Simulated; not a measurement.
# C on Ca(110): change of the work function, part 2 of 2

How does C on the longbridge site change the work function of Ca(110) as the layer fills?

Plane-wave DFT, PBE, built-in PAW (the session's first sound run).

So far, work function, upper face (eV): step 2 (the clean slab) 2.83; step 3 (46 atoms, coverage 0.111 ML, cell 3x3) 2.75; step 4 (21 atoms, coverage 0.25 ML, cell 2x2) 2.65.

In doubt: Bader basins on short bonds can need a finer grid (steps 5, 6, 13), which would bear on Bader charges.

## Step 5: The covered slab, k-mesh 3×4×1, coverage 0.5 ML

System of this step: Ca10C (C/Ca(110)). The cell holds 22 atoms: 20 Ca and 2 C. Cell: a = 11.160 Å, b = 7.891 Å, c = 26.173 Å, α = 90.0°, β = 90.0°, γ = 90.0°. Vacuum lies along c.

input.yaml

```yaml
crystal:
  lattice:
    - [11.16, 0.0, 0.0]
    - [0.0, 7.891311678, 0.0]
    - [0.0, 0.0, 26.1727890428]
  atoms:
    - { symbol: Ca, position: [0.0, 0.0, 0.3438685875] }
    - { symbol: Ca, position: [0.25, 0.25, 0.4192456486] }
    - { symbol: Ca, position: [0.0, 0.0, 0.4915051857] }
    - { symbol: Ca, position: [0.25, 0.25, 0.5654441803] }
    - { symbol: Ca, position: [0.0, 0.0, 0.637027602] }
    - { symbol: Ca, position: [0.0, 0.5, 0.3438685875] }
    - { symbol: Ca, position: [0.25, 0.75, 0.4192456486] }
    - { symbol: Ca, position: [0.0, 0.5, 0.4915051857] }
    - { symbol: Ca, position: [0.25, 0.75, 0.5654441803] }
    - { symbol: Ca, position: [0.0, 0.5, 0.637027602] }
    - { symbol: Ca, position: [0.5, 0.0, 0.3438685875] }
    - { symbol: Ca, position: [0.75, 0.25, 0.4192456486] }
    - { symbol: Ca, position: [0.5, 0.0, 0.4915051857] }
    - { symbol: Ca, position: [0.75, 0.25, 0.5654441803] }
    - { symbol: Ca, position: [0.5, 0.0, 0.637027602] }
    - { symbol: Ca, position: [0.5, 0.5, 0.3438685875] }
    - { symbol: Ca, position: [0.75, 0.75, 0.4192456486] }
    - { symbol: Ca, position: [0.5, 0.5, 0.4915051857] }
    - { symbol: Ca, position: [0.75, 0.75, 0.5654441803] }
    - { symbol: Ca, position: [0.5, 0.5, 0.637027602] }
    - { symbol: C, position: [0.25, 0.0, 0.6561314125] }
    - { symbol: C, position: [0.75, 0.5, 0.6561314125] }
kpoints:
  mp_grid: { grid: [3, 4, 1] }
hamiltonian:
  xc: pbe
scf:
  occupations: { method: fermi_dirac, width: 0.1 }
  convergence: { dr2_threshold: 1.0e-08 }
efield:
  axis: 3
  dipole_correction: true
  ramp_position: 0.97
  ramp_width: 0.06
relax:
  f_tol: 0.02
  max_steps: 60
  constraints: [{ sites: [0, 1, 5, 6, 10, 11, 15, 16] }]
output:
  bader: true
  dos: { projected: true, e_range: [-8, 4] }
  write_potential: true
  write_density: true
  volumetric_format: npy
```

On the command line:

```
$ dft run input.yaml --threads 4 --pin off --max-ram 12288MiB --backend cpu --events-out ev --progress --plain --runs-dir out
```

Wall time 8 min (4 threads of Arm Neoverse V2, shared host); peak memory 5.7 GiB.

Step by step:

```csv
step,energy less that of the first step (eV),largest force component (eV/Å)
1,0.0000,1.9378
2,-1.5668,1.8864
3,-3.1040,1.5905
4,-4.1250,0.8466
5,-4.7038,0.4739
6,-4.8725,0.3463
7,-4.9883,0.1396
8,-5.0258,0.0156
9,-5.0289,0.0341
10,-5.0302,0.0119
```

Forces are held to the 8 operations that the run works with; a distortion that breaks them can't arise in this run.

The atoms that moved most (Å):

| atom | dx | dy | dz | length |
| --- | --- | --- | --- | --- |
| C21 | 0.000 | 0.000 | -1.490 | 1.490 |
| C22 | 0.000 | 0.000 | -1.490 | 1.490 |
| Ca15 | -0.749 | 0.000 | 0.049 | 0.750 |
| Ca20 | 0.749 | 0.000 | 0.049 | 0.750 |
| Ca5 | 0.749 | 0.000 | 0.049 | 0.750 |
| Ca10 | -0.749 | 0.000 | 0.049 | 0.750 |
| Ca8 | -0.187 | 0.000 | 0.089 | 0.207 |
| Ca3 | 0.187 | 0.000 | 0.089 | 0.207 |

The relaxed structure:

```cif
data_structure
_symmetry_space_group_name_H-M 'P 1'
_symmetry_Int_Tables_number 1
_cell_length_a 11.1600
_cell_length_b 7.8913
_cell_length_c 26.1728
_cell_angle_alpha 90.000
_cell_angle_beta 90.000
_cell_angle_gamma 90.000
_cell_volume 2304.96
loop_
_atom_site_label
_atom_site_type_symbol
_atom_site_fract_x
_atom_site_fract_y
_atom_site_fract_z
_atom_site_occupancy
Ca1 Ca 0.00000 0.00000 0.34387 1
Ca2 Ca 0.25000 0.25000 0.41925 1
Ca3 Ca 0.01678 0.00000 0.49490 1
Ca4 Ca 0.25000 0.26912 0.56583 1
Ca5 Ca 0.06707 0.00000 0.63890 1
Ca6 Ca 0.00000 0.50000 0.34387 1
Ca7 Ca 0.25000 0.75000 0.41925 1
Ca8 Ca 0.98322 0.50000 0.49490 1
Ca9 Ca 0.25000 0.73088 0.56583 1
Ca10 Ca 0.93293 0.50000 0.63890 1
Ca11 Ca 0.50000 0.00000 0.34387 1
Ca12 Ca 0.75000 0.25000 0.41925 1
Ca13 Ca 0.48322 0.00000 0.49490 1
Ca14 Ca 0.75000 0.23088 0.56583 1
Ca15 Ca 0.43293 0.00000 0.63890 1
Ca16 Ca 0.50000 0.50000 0.34387 1
Ca17 Ca 0.75000 0.75000 0.41925 1
Ca18 Ca 0.51678 0.50000 0.49490 1
Ca19 Ca 0.75000 0.76912 0.56583 1
Ca20 Ca 0.56707 0.50000 0.63890 1
C21 C 0.25000 0.00000 0.59920 1
C22 C 0.75000 0.50000 0.59920 1
```

The relaxation took 10 steps and lowered the energy by 5.0 eV; the largest force on the free atoms ends at 0.012 eV/Å.

The covered face has 2.49 eV, -0.34 eV against the clean one; the bare back face has moved by -0.06 eV, a measure of how thin the slab is. The added atoms end 1.0 Å under the highest substrate atom on average, so this is no overlayer any more.

## Step 6: The covered slab, k-mesh 6×8×1, coverage 1 ML

System of this step: Ca5C (C/Ca(110)). The cell holds 6 atoms: 5 Ca and 1 C. Its edges and angles: a = 5.580 Å, b = 3.946 Å, c = 26.173 Å, α = 90.0°, β = 90.0°, γ = 90.0°. Vacuum lies along c.

input.yaml, the sections that differ from step 5:

```yaml
crystal:
  lattice:
    - [5.58, 0.0, 0.0]
    - [0.0, 3.945655839, 0.0]
    - [0.0, 0.0, 26.1727890428]
  atoms:
    - { symbol: Ca, position: [0.0, 0.0, 0.3438685875] }
    - { symbol: Ca, position: [0.5, 0.5, 0.4192456486] }
    - { symbol: Ca, position: [0.0, 0.0, 0.4915051857] }
    - { symbol: Ca, position: [0.5, 0.5, 0.5654441803] }
    - { symbol: Ca, position: [0.0, 0.0, 0.637027602] }
    - { symbol: C, position: [0.5, 0.0, 0.6561314125] }
kpoints:
  mp_grid: { grid: [6, 8, 1] }
relax:
  f_tol: 0.02
  max_steps: 60
  constraints: [{ sites: [0, 1] }]
output:
  bader: true
  write_potential: true
  write_density: true
  volumetric_format: npy
# hamiltonian, scf, efield: as in step 5
```

The job ended after 60 s (4 threads; peak memory 0.88 GiB; 3.9 min of CPU time).

Relaxation path:

```
step  energy less that of the first step (eV)  largest force component (eV/Å)
   1                                   0.0000                          1.9090
   2                                  -0.5652                          1.7206
   3                                  -1.0516                          1.2214
   4                                  -1.2816                          0.3235
   5                                  -1.3054                          0.1761
   6                                  -1.3100                          0.0077
   7                                  -1.3101                          0.0098
```

The run keeps the 4 symmetry operations that it works with, so distortions that break them were not tested.

The atoms that moved most (Å):

| atom | dx | dy | dz | length |
| --- | --- | --- | --- | --- |
| C6 | 0.000 | 0.000 | -0.873 | 0.873 |
| Ca4 | 0.000 | 0.000 | 0.191 | 0.191 |
| Ca5 | 0.000 | 0.000 | -0.055 | 0.055 |
| Ca3 | 0.000 | 0.000 | -0.022 | 0.022 |

Running mean over 1.973 Å of the planar mean; the ramp of the sawtooth is left out. The electron's electrostatic potential energy less the Fermi level by z:

```csv
z (Å),electron's electrostatic potential energy less the Fermi level (eV)
4,2.77
5,2.75
6,2.66
7,2.12
8,-0.396
9,-2.79
10,-2.94
11,-2.91
12,-3.23
13,-2.79
14,-1.97
15,-2.69
16,-4.57
17,-2.68
18,1.63
19,2.84
20,2.99
21,3.02
22,3.02
23,3.02
```

The relaxation took 7 steps and lowered the energy by 1.3 eV; the largest force on the free atoms ends at 0.0098 eV/Å.

The covered face has 3.02 eV, +0.19 eV against the clean one; the bare back face has moved by -0.05 eV, a measure of how thin the slab is. The added atoms end 0.3 Å under the highest substrate atom on average, so this is no overlayer any more.

## Step 7: Work function against coverage

This step: plane-wave DFT, PBE, built-in PAW; work function against coverage.

The runs are now put side by side.

This step gave:

- work function of the clean face: 2.831 eV
- largest change of the work function: -0.3412 eV

The work function of the covered face by coverage:

| coverage (adsorbates/nm²) | work function of the covered face (eV) |
| --- | --- |
| 0.00 | 2.83 |
| 0.50 | 2.75 |
| 1.14 | 2.65 |
| 2.27 | 2.49 |
| 4.54 | 3.02 |

The dipole per adsorbate comes from the change of the cell's dipole. Coverage, by row:

| coverage (1/nm²) | coverage (ML) | work function (eV) | change (eV) | dipole per adsorbate, positive end outwards (debye) | mean height of the added atoms over the highest substrate atom (Å) |
| --- | --- | --- | --- | --- | --- |
| 0.5046 | 0.1111 | 2.754 | -0.07699 | 0.353 | -0.8959 |
| 1.135 | 0.25 | 2.654 | -0.1766 | 0.367 | -0.8898 |
| 2.271 | 0.5 | 2.49 | -0.3412 | 0.334 | -1.039 |
| 4.542 | 1 | 3.019 | 0.1883 | -0.141 | -0.3182 |

## Step 8: The 0.25 ML cell at another level of theory, cutoff 420 eV, functional revpbe

This step: plane-wave DFT, revPBE, built-in PAW.

System of this step: Ca20C (C/Ca(110)). The cell holds 21 atoms: 20 Ca and 1 C. Cell: a = 11.160 Å, b = 7.891 Å, c = 26.173 Å, α = 90.0°, β = 90.0°, γ = 90.0°. Vacuum lies along c.

The geometry is kept and the functional is revPBE.

input.yaml

```yaml
crystal:
  lattice:
    - [11.16, 0.0, 0.0]
    - [0.0, 7.891311678, 0.0]
    - [0.0, 0.0, 26.1727890428]
  atoms:
    - { symbol: Ca, position: [0.0, 0.0, 0.3438685875] }
    - { symbol: Ca, position: [0.25, 0.25, 0.4192456486] }
    - { symbol: Ca, position: [0.0031066477, 0.0, 0.4943866732] }
    - { symbol: Ca, position: [0.25, 0.257715131, 0.564537208] }
    - { symbol: Ca, position: [0.0599629318, 0.0, 0.6401218017] }
    - { symbol: Ca, position: [0.0, 0.5, 0.3438685875] }
    - { symbol: Ca, position: [0.25, 0.75, 0.4192456486] }
    - { symbol: Ca, position: [-0.0066897113, 0.5, 0.4907288344] }
    - { symbol: Ca, position: [0.25, 0.742284869, 0.564537208] }
    - { symbol: Ca, position: [-0.0147490729, 0.5, 0.6376407266] }
    - { symbol: Ca, position: [0.5, 0.0, 0.3438685875] }
    - { symbol: Ca, position: [0.75, 0.25, 0.4192456486] }
    - { symbol: Ca, position: [0.4968933523, 0.0, 0.4943866732] }
    - { symbol: Ca, position: [0.75, 0.2430819237, 0.5675474132] }
    - { symbol: Ca, position: [0.4400370682, 0.0, 0.6401218017] }
    - { symbol: Ca, position: [0.5, 0.5, 0.3438685875] }
    - { symbol: Ca, position: [0.75, 0.75, 0.4192456486] }
    - { symbol: Ca, position: [0.5066897113, 0.5, 0.4907288344] }
    - { symbol: Ca, position: [0.75, 0.7569180763, 0.5675474132] }
    - { symbol: Ca, position: [0.5147490729, 0.5, 0.6376407266] }
    - { symbol: C, position: [0.25, 0.0, 0.6061242386] }
kpoints:
  mp_grid: { grid: [3, 4, 1] }
hamiltonian:
  xc: revpbe
scf:
  occupations: { method: fermi_dirac, width: 0.1 }
  convergence: { dr2_threshold: 1.0e-08 }
efield:
  axis: 3
  dipole_correction: true
  ramp_position: 0.97
  ramp_width: 0.06
output:
  write_potential: true
  write_density: true
  volumetric_format: npy
```

It took 74 s on 4 threads; peak memory 5.4 GiB.

Numbers from this step:

* energy at zero smearing: -36644.8180 eV
* work function, upper face: 2.574 eV
* work function, lower face: 2.732 eV
* dipole along the normal: 0.07698 e·Å
* step between the vacuum levels: -0.1582 eV

The work function comes to 2.57 eV, -0.08 eV from the first level.

## Step 9: The 0.25 ML cell at another level of theory, cutoff 420 eV, functional RPBE

This step: plane-wave DFT, RPBE, built-in PAW.

The geometry is kept and the functional is RPBE.

Changes to input.yaml since step 8:

```diff
@@ -30,3 +30,3 @@
 hamiltonian:
-  xc: revpbe
+  xc: rpbe
 scf:
```

It took 74 s on 4 threads; peak memory 5.4 GiB; 4.9 min of CPU time.

This step gave:

```
energy at zero smearing        : -36669.8989 eV
work function, upper face      : 2.576 eV
dipole along the normal        : 0.07590 e·Å
step between the vacuum levels : -0.1559 eV
```

The work function comes to 2.58 eV, -0.08 eV from the first level.

## Step 10: The 0.25 ML cell at another level of theory, cutoff 1115.67 eV, functional PBE

This step: plane-wave DFT, PBE, norm-conserving.

The geometry is kept and the functional is PBE; other changes against the main runs: norm-conserving files and cutoff 420 → 1115.67.

Changes to input.yaml since step 9:

```diff
@@ -30,3 +30,4 @@
 hamiltonian:
-  xc: rpbe
+  xc: pbe
+  pseudopotentials: { kind: nc }
 scf:
```

Run time: 8.2 min. Hardware: 4 threads; peak memory 11 GiB.

The work function comes to 2.65 eV, -0.00 eV from the first level.

## Step 11: The 0.25 ML cell at another level of theory, cutoff 420 eV, functional LDA

This step: plane-wave DFT, LDA, built-in PAW.

The geometry is kept and the functional is LDA.

Changes to input.yaml since step 10:

```diff
@@ -30,4 +30,3 @@
 hamiltonian:
-  xc: pbe
-  pseudopotentials: { kind: nc }
+  xc: lda
 scf:
```

Run time: 74 s. Hardware: 4 threads; peak memory 5.3 GiB.

The work function comes to 2.78 eV, +0.13 eV from the first level.

## Step 12: Side by side

Times are for 4 threads of Arm Neoverse V2, shared host. Results by setting:

```
no.  functional  work function, upper face (eV)  dipole along the normal (e·Å)     time  memory (GiB)
  1      revpbe                           2.574                        0.07698     74 s           5.4
  2        rpbe                           2.576                        0.07590     74 s           5.4
  3         pbe                           2.654                        0.07318  8.2 min            11
  4         lda                           2.783                        0.06735     74 s           5.3
```

## Step 13: The same run with other settings: basis.ecutrho_ratio = 12

This step: plane-wave DFT, PBE, built-in PAW.

System of this step: Ca5C (C/Ca(110)). The cell holds 6 atoms: 5 Ca and 1 C. Its edges and angles: a = 5.580 Å, b = 3.946 Å, c = 26.173 Å, α = 90.0°, β = 90.0°, γ = 90.0°. Vacuum lies along c.

A run with a changed input: it repeats the earlier run at 1 ML with basis.ecutrho_ratio to 12.

input.yaml, the sections that differ from step 11:

```yaml
crystal:
  lattice:
    - [5.58, 0.0, 0.0]
    - [0.0, 3.945655839, 0.0]
    - [0.0, 0.0, 26.1727890428]
  atoms:
    - { symbol: Ca, position: [0.0, 0.0, 0.3438685875] }
    - { symbol: Ca, position: [0.5, 0.5, 0.4192456486] }
    - { symbol: Ca, position: [0.0, 0.0, 0.4915051857] }
    - { symbol: Ca, position: [0.5, 0.5, 0.5654441803] }
    - { symbol: Ca, position: [0.0, 0.0, 0.637027602] }
    - { symbol: C, position: [0.5, 0.0, 0.6561314125] }
kpoints:
  mp_grid: { grid: [6, 8, 1] }
hamiltonian:
  xc: pbe
relax:
  f_tol: 0.02
  max_steps: 60
  constraints: [{ sites: [0, 1] }]
output:
  bader: true
  write_potential: true
  write_density: true
  volumetric_format: npy
basis:
  ecutrho_ratio: 12
# scf, efield: as in step 11
```

It took 75 s on 4 threads; peak memory 1.7 GiB; 4.9 min of CPU time.

Step by step:

(Unchanged from step 6.)

Forces are held to the 4 operations that the run works with; a distortion that breaks them can't arise in this run.

The atoms that moved most (Å):

```csv
atom,dx,dy,dz,length
C6,0.000,0.000,-0.873,0.873
Ca4,0.000,0.000,0.191,0.191
Ca5,0.000,0.000,-0.055,0.055
Ca3,0.000,0.000,-0.022,0.022
```

(Unchanged from step 6.)

Numbers from this step:

```
energy at zero smearing        : -9331.2375 eV
work function, upper face      : 3.019 eV
work function, lower face      : 2.772 eV
dipole along the normal        : -0.03007 e·Å
step between the vacuum levels : 0.2472 eV
```

```
                      quantity  this run  earlier run  difference
work function, upper face (eV)     3.019        3.019     -7.8e-6
work function, lower face (eV)     2.772        2.772     -1.5e-5
 dipole along the normal (e·Å)  -0.03007     -0.03007     -1.1e-6
```

Nothing in the table moves by 0.01 in its unit (for the dipole 0.5 % and 5e-5 e·Å). The run took 69 SCF cycles against 68.

## Step 14: Varying the input

System of this step: Ca(110). The cell holds 5 atoms: 5 Ca. Cell: a = 5.580 Å, b = 3.946 Å, c = 25.891 Å, α = 90.0°, β = 90.0°, γ = 90.0°. Vacuum lies along c.

Another changed input: it repeats the earlier run at 0 ML with kpoints.mp_grid.grid from [6, 8, 1] to [5, 6, 1] and scf.lower_state_search to standard.

input.yaml, the sections that differ from step 13:

```yaml
crystal:
  lattice:
    - [5.58, 0.0, 0.0]
    - [0.0, 3.945655839, 0.0]
    - [0.0, 0.0, 25.891311678]
  atoms:
    - { symbol: Ca, position: [0.0, 0.0, 0.3476069545] }
    - { symbol: Ca, position: [0.5, 0.5, 0.4238034772] }
    - { symbol: Ca, position: [0.0, 0.0, 0.5] }
    - { symbol: Ca, position: [0.5, 0.5, 0.5761965228] }
    - { symbol: Ca, position: [0.0, 0.0, 0.6523930455] }
kpoints:
  mp_grid: { grid: [5, 6, 1] }
scf:
  occupations: { method: fermi_dirac, width: 0.1 }
  convergence: { dr2_threshold: 1.0e-08 }
  lower_state_search: standard
output:
  write_potential: true
  write_density: true
  volumetric_format: npy
# hamiltonian, efield, relax: as in step 13
# basis: removed
```

The job ended after 19 s (4 threads; peak memory 0.83 GiB).

```
                      quantity  this run  earlier run  difference
work function, upper face (eV)     2.829        2.831     -0.0015
 dipole along the normal (e·Å)  -9.34e-4     -8.12e-4     -1.2e-4
```

What moves beyond 0.01 in its unit (for the dipole 0.5 % and 5e-5 e·Å): dipole along the normal (-0.000122 e·Å).

The change shows in the results, which are not taken further.

## Step 15: Results

- work function of the clean face: 2.83 eV
- work function at 0.11 ML: 2.75 eV
- work function at 0.25 ML: 2.65 eV
- work function at 0.5 ML: 2.49 eV
- work function at 1 ML: 3.02 eV
- dipole per adsorbate at 0.11 ML, positive end outwards: 0.35 D

**Reading.** At the lowest coverage C changes the work function of Ca(110) by under 0.15 eV, within the error of so thin a slab; the largest change, -0.34 eV, comes at higher coverage. The work function passes a minimum near 0.5 ML among the coverages run and rises again. At some coverage the adsorbate ends level with or under the highest substrate atom. The slab has 5 layers, at the tabulated experimental lattice constant, one starting site was run, and quantum-size effects of a slab this thin can reach one or two tenths of an eV.

[Logs are printed without paths, hosts, clocks, repeated set-up lines and the standing remarks that a program may print on its own settings, such as how far it seeks lower states.]

[Hosts, paths, dates, database ids (printed as entryN), source tags and the programs' standing remarks are cut or masked in the printed files.]

[Maps of the electrostatic potential energy from the program leave out the sawtooth potential of an applied field or a dipole correction, so their vacuum need not be flat; planar profiles and work functions include it.]
